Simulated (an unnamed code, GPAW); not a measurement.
## Work function of a 13-layer slab of Ta(111) at several levels

How far do functional and basis move the work function of a 13-layer slab of Ta(111)?

Program: GPAW 26.7.0 and the unnamed code. Level of theory: unnamed-code plane waves; slab in vacuum with a dipole correction, relaxation, in the first sound run; inputs show where later runs differ. Results are calculated unless marked as measured.

Most raw output is cut from this account.

**1. The structure**

The cell holds 13 atoms: 13 Ta. Cell: a = 4.681 Å, b = 4.681 Å, c = 29.466 Å, α = 90.0°, β = 90.0°, γ = 60.0°. Vacuum lies along c.

**2. Relaxation**

The atoms are relaxed first, since the surface dipole, and with it the work function, follows the positions of the outer layers. The lowest 6 atoms are held at bulk positions and keep their forces.

input.yaml

```yaml
crystal:
  lattice:
    - [4.6810468915, 0.0, 0.0]
    - [2.3405234457, 4.0539055243, 0.0]
    - [0.0, 0.0, 29.4661763461]
  atoms:
    - { symbol: Ta, position: [0.0, 0.0, 0.3054349466] }
    - { symbol: Ta, position: [0.3333333333, 0.3333333333, 0.3378624555] }
    - { symbol: Ta, position: [0.6666666667, 0.6666666667, 0.3702899644] }
    - { symbol: Ta, position: [0.0, 0.0, 0.4027174733] }
    - { symbol: Ta, position: [0.3333333333, 0.3333333333, 0.4351449822] }
    - { symbol: Ta, position: [0.6666666667, 0.6666666667, 0.4675724911] }
    - { symbol: Ta, position: [0.0, 0.0, 0.5] }
    - { symbol: Ta, position: [0.3333333333, 0.3333333333, 0.5324275089] }
    - { symbol: Ta, position: [0.6666666667, 0.6666666667, 0.5648550178] }
    - { symbol: Ta, position: [0.0, 0.0, 0.5972825267] }
    - { symbol: Ta, position: [0.3333333333, 0.3333333333, 0.6297100356] }
    - { symbol: Ta, position: [0.6666666667, 0.6666666667, 0.6621375445] }
    - { symbol: Ta, position: [0.0, 0.0, 0.6945650534] }
kpoints:
  mp_grid: { grid: [8, 8, 1] }
hamiltonian:
  xc: pbe
scf:
  occupations: { method: fermi_dirac, width: 0.1 }
efield:
  axis: 3
  dipole_correction: true
  ramp_width: 0.05
relax:
  f_tol: 0.02
  max_steps: 60
  constraints: [{ sites: [0, 1, 2, 3, 4, 5] }]
output:
  write_potential: true
  write_density: true
  volumetric_format: npy
```

Run with:

```
$ dft run input.yaml --threads 4 --pin off --max-ram 8192MiB --backend cpu --events-out ev --progress --plain --runs-dir out
```

Run time: 90 s. Hardware: 4 threads of Arm Neoverse V1, shared host; peak memory 1.5 GiB; 5.9 min of CPU time.

The steps of the relaxation:

```
step  energy less that of the first step (eV)  largest force component (eV/Å)
   1                                   0.0000                          1.9771
   2                                  -0.3613                          0.5589
   3                                  -0.3818                          0.1997
   4                                  -0.3894                          0.0208
   5                                  -0.3895                          0.0053
```

The run keeps the 6 symmetry operations that it works with, so distortions that break them were not tested.

The atoms that moved most (Å):

```
atom     dx     dy      dz  length
Ta13  0.000  0.000  -0.270   0.270
Ta11  0.000  0.000   0.127   0.127
Ta12  0.000  0.000  -0.043   0.043
 Ta8  0.000  0.000   0.035   0.035
Ta10  0.000  0.000  -0.031   0.031
 Ta7  0.000  0.000   0.015   0.015
 Ta9  0.000  0.000   0.014   0.014
```

This step gave:

| Item | Value |
| --- | --- |
| free energy | -129112.6382 eV |
| smearing term TS | 0.5824 eV |
| symmetry operations | 6 |
| upper work function | 3.855 eV |
| lower work function | 3.499 eV |
| dipole along the normal | -0.03739 e·Å |
| dipole field | -0.01210 V/Å |
| vacuum level above | 9.651 eV |
| vacuum level below | 9.294 eV |

Table of electrostatic potential energy of an electron (with the applied field's), less the Fermi level, planar mean by z:

```
z (Å)  electrostatic potential energy of an electron (with the applied field's), less the Fermi level, planar mean (eV)
    0                                                                                                              3.68
    1                                                                                                              3.50
    2                                                                                                              3.50
    3                                                                                                              3.50
    4                                                                                                              3.50
    5                                                                                                              3.50
    6                                                                                                              3.47
    7                                                                                                              3.21
    8                                                                                                             0.896
    9                                                                                                             -8.34
   10                                                                                                             -10.1
   11                                                                                                             -10.2
   12                                                                                                             -10.1
   13                                                                                                             -10.0
   14                                                                                                             -9.85
   15                                                                                                             -9.77
   16                                                                                                             -10.1
   17                                                                                                             -10.4
   18                                                                                                             -8.55
   19                                                                                                             -12.0
   20                                                                                                             -11.9
   21                                                                                                            -0.638
   22                                                                                                              3.38
   23                                                                                                              3.80
   24                                                                                                              3.85
   25                                                                                                              3.86
   26                                                                                                              3.86
   27                                                                                                              3.86
   28                                                                                                              3.86
   29                                                                                                              3.79
```

Valence density, planar mean against z:

```
z (Å)  valence density, planar mean (e/Å³)
    4                               1.0e-5
    5                               9.6e-5
    6                               8.4e-4
    7                              0.00754
    8                               0.0779
    9                                0.599
   10                                0.693
   11                                0.697
   12                                0.705
   13                                0.708
   14                                0.706
   15                                0.706
   16                                0.736
   17                                0.755
   18                                0.636
   19                                0.866
   20                                0.816
   21                                0.159
   22                               0.0130
   23                              0.00140
   24                               1.6e-4
   25                               1.6e-5
```

The relaxation lowered the energy of the cell by 0.389 eV.

**3. Plane waves, PBE**

The work function is the vacuum plateau of the electrostatic potential less the Fermi level; a dipole layer lets the two faces have plateaus of their own.

This step: GPAW, PAW setups; slab in vacuum (GPAW 26.7.0).

run.py

```python
import json
import numpy as np
from ase import Atoms
from gpaw import GPAW, PW

slab = Atoms(
    ['Ta', 'Ta', 'Ta', 'Ta', 'Ta', 'Ta', 'Ta', 'Ta', 'Ta', 'Ta', 'Ta', 'Ta', 'Ta'],
    positions=[
        [0.00000, 0.00000, 9.00000],
        [2.34052, 1.35130, 9.95551],
        [4.68105, 2.70260, 10.91103],
        [0.00000, 0.00000, 11.86654],
        [2.34052, 1.35130, 12.82206],
        [4.68105, 2.70260, 13.77757],
        [0.00000, -0.00000, 14.74855],
        [2.34052, 1.35130, 15.72330],
        [4.68105, 2.70260, 16.65815],
        [-0.00000, 0.00000, 17.56864],
        [2.34052, 1.35130, 18.68185],
        [4.68105, 2.70260, 19.46785],
        [-0.00000, 0.00000, 20.19578]],
    cell=[[4.68105, 0.0, 0.0], [2.34052, 4.05391, 0.0], [0.0, 0.0, 29.46618]],
    pbc=[True, True, False])

slab.calc = GPAW(mode=PW(400), xc='PBE', kpts={'size': (8, 8, 1), 'gamma': True},
                 occupations={'name': 'fermi-dirac', 'width': 0.1}, nbands='160%',
                 convergence={'density': 1e-05}, maxiter=200,
                 poissonsolver={'dipolelayer': 'xy'},
                 symmetry={'tolerance': 1e-3}, txt='slab.txt')
result = {}
energy = slab.get_potential_energy()
fermi = slab.calc.get_fermi_level()
v = slab.calc.get_electrostatic_potential().mean((0, 1)) - fermi
n = slab.calc.get_pseudo_density().mean((0, 1))
L = slab.cell[2, 2]
z = np.arange(len(v)) * L / len(v)
low, high = slab.positions[:, 2].min(), slab.positions[:, 2].max()
below, above = np.interp([low - 6.8, high + 6.8], z, v)
slopes = [np.interp(x, z, np.gradient(v, z)) for x in (low - 6.8, high + 6.8)]
eps = np.array([[slab.calc.get_eigenvalues(k, s) for k in range(len(slab.calc.get_ibz_k_points()))]
                for s in range(slab.calc.get_number_of_spins())]) - fermi
top, bottom = eps[eps < 0].max(), eps[eps > 0].min()
dipole = slab.get_dipole_moment()[2]
print(f'energy {energy:.4f} eV, Fermi level {fermi:.4f} eV, dipole {dipole:.5f} e A')
print(f'potential 6.8 A off the faces, from the Fermi level: lower {below:.4f} eV, upper {above:.4f} eV')
print(f'slope of the potential there: lower {slopes[0]:.5f}, upper {slopes[1]:.5f} eV/A')
print(f'nearest levels on the mesh: {top:.4f} and {bottom:.4f} eV')
print('magnetic moment', round(slab.get_magnetic_moment(), 3))
result.update(energy=energy, fermi=fermi, dipole=dipole, below=below, above=above, slopes=slopes, edges=[top, bottom],
              z=z.tolist(), v=v.tolist(), n=n.tolist(), positions=slab.positions.tolist(),
              forces=slab.get_forces(apply_constraint=False).tolist(), moments=slab.get_magnetic_moments().tolist())
json.dump(result, open('result.json', 'w'))
```

Run with:

```
$ OMP_NUM_THREADS=1 OPENBLAS_NUM_THREADS=1 python run.py
```

This step gave:

| Item | Value |
| --- | --- |
| dipole along the normal | -0.03736 e·Å |
| levels nearest the Fermi level on the mesh | -0.01080, 0.01315 eV from the Fermi level |
| upper work function | 3.849 eV |
| lower work function | 3.496 eV |

Electrostatic potential energy of an electron (without an applied field's), less the Fermi level, planar mean against z:

```
z (Å)  electrostatic potential energy of an electron (without an applied field's), less the Fermi level, planar mean (eV)
    0                                                                                                                3.67
    1                                                                                                                3.50
    2                                                                                                                3.50
    3                                                                                                                3.50
    4                                                                                                                3.50
    5                                                                                                                3.49
    6                                                                                                                3.46
    7                                                                                                                3.21
    8                                                                                                               0.969
    9                                                                                                               -10.5
   10                                                                                                               -12.3
   11                                                                                                               -12.3
   12                                                                                                               -12.1
   13                                                                                                               -11.9
   14                                                                                                               -11.6
   15                                                                                                               -11.5
   16                                                                                                               -11.8
   17                                                                                                               -12.0
   18                                                                                                               -9.44
   19                                                                                                               -14.1
   20                                                                                                               -14.3
   21                                                                                                              -0.554
   22                                                                                                                3.37
   23                                                                                                                3.80
   24                                                                                                                3.84
   25                                                                                                                3.85
   26                                                                                                                3.85
   27                                                                                                                3.85
   28                                                                                                                3.85
   29                                                                                                                3.85
```

The pseudo valence density, planar mean oscillates, so the rows of the table below give means over windows of 1 Å about each position, cut where the curve ends. Its maxima inside the range that stand out by 2 % of the span (Å: e/Å³): 9.1: 0.717, 9.9: 0.793, 10.9: 0.801, 11.8: 0.795, 12.8: 0.806, 13.7: 0.786, 14.7: 0.798, 15.8: 0.803, 16.6: 0.816, 17.5: 0.782, 18.7: 0.845, 19.6: 0.893. Its minima: 9.5: 0.596, 10.5: 0.648, 11.4: 0.626, 12.4: 0.639, 13.3: 0.629, 14.3: 0.619, 15.2: 0.625, 16.2: 0.648, 17.0: 0.666, 18.1: 0.527, 18.9: 0.810.

Pseudo valence density, planar mean against z; means over each step:

```
z (Å)  pseudo valence density, planar mean (e/Å³)
    4                                      1.4e-5
    5                                      1.2e-4
    6                                     0.00104
    7                                     0.00941
    8                                       0.109
    9                                       0.587
   10                                       0.707
   11                                       0.715
   12                                       0.716
   13                                       0.714
   14                                       0.708
   15                                       0.707
   16                                       0.728
   17                                       0.736
   18                                       0.649
   19                                       0.829
   20                                       0.776
   21                                       0.195
   22                                      0.0161
   23                                     0.00175
   24                                      1.9e-4
   25                                      2.1e-5
```

Force by atom:

```
atom  x (eV/Å)  y (eV/Å)  z (eV/Å)  size
 Ta1      0.00      0.00      1.94  1.94
 Ta2      0.00      0.00      0.22  0.22
 Ta3      0.00      0.00     -1.31  1.31
 Ta4      0.00      0.00     -0.68  0.68
 Ta5      0.00      0.00     -0.21  0.21
 Ta6      0.00      0.00      0.02  0.02
 Ta7      0.00      0.00     -0.01  0.01
 Ta8      0.00      0.00      0.01  0.01
 Ta9      0.00      0.00      0.00  0.00
Ta10      0.00      0.00     -0.04  0.04
Ta11      0.00      0.00      0.00  0.00
Ta12      0.00      0.00      0.00  0.00
Ta13      0.00      0.00      0.07  0.07
```

The potential is flat to 2.3e-5 eV/Å where it is read, so the vacuum is wide enough. The geometry is the other program's minimum; here the largest force on a free atom is 0.067 eV/Å.

[end of part 1 of 3]

[Logs are printed without paths, hosts, clocks, repeated set-up lines and the standing remarks that a program may print on its own settings, such as how far it seeks lower states.]

[Hosts, paths, dates, database ids (printed as entryN), source tags and the programs' standing remarks are cut or masked in the printed files.]
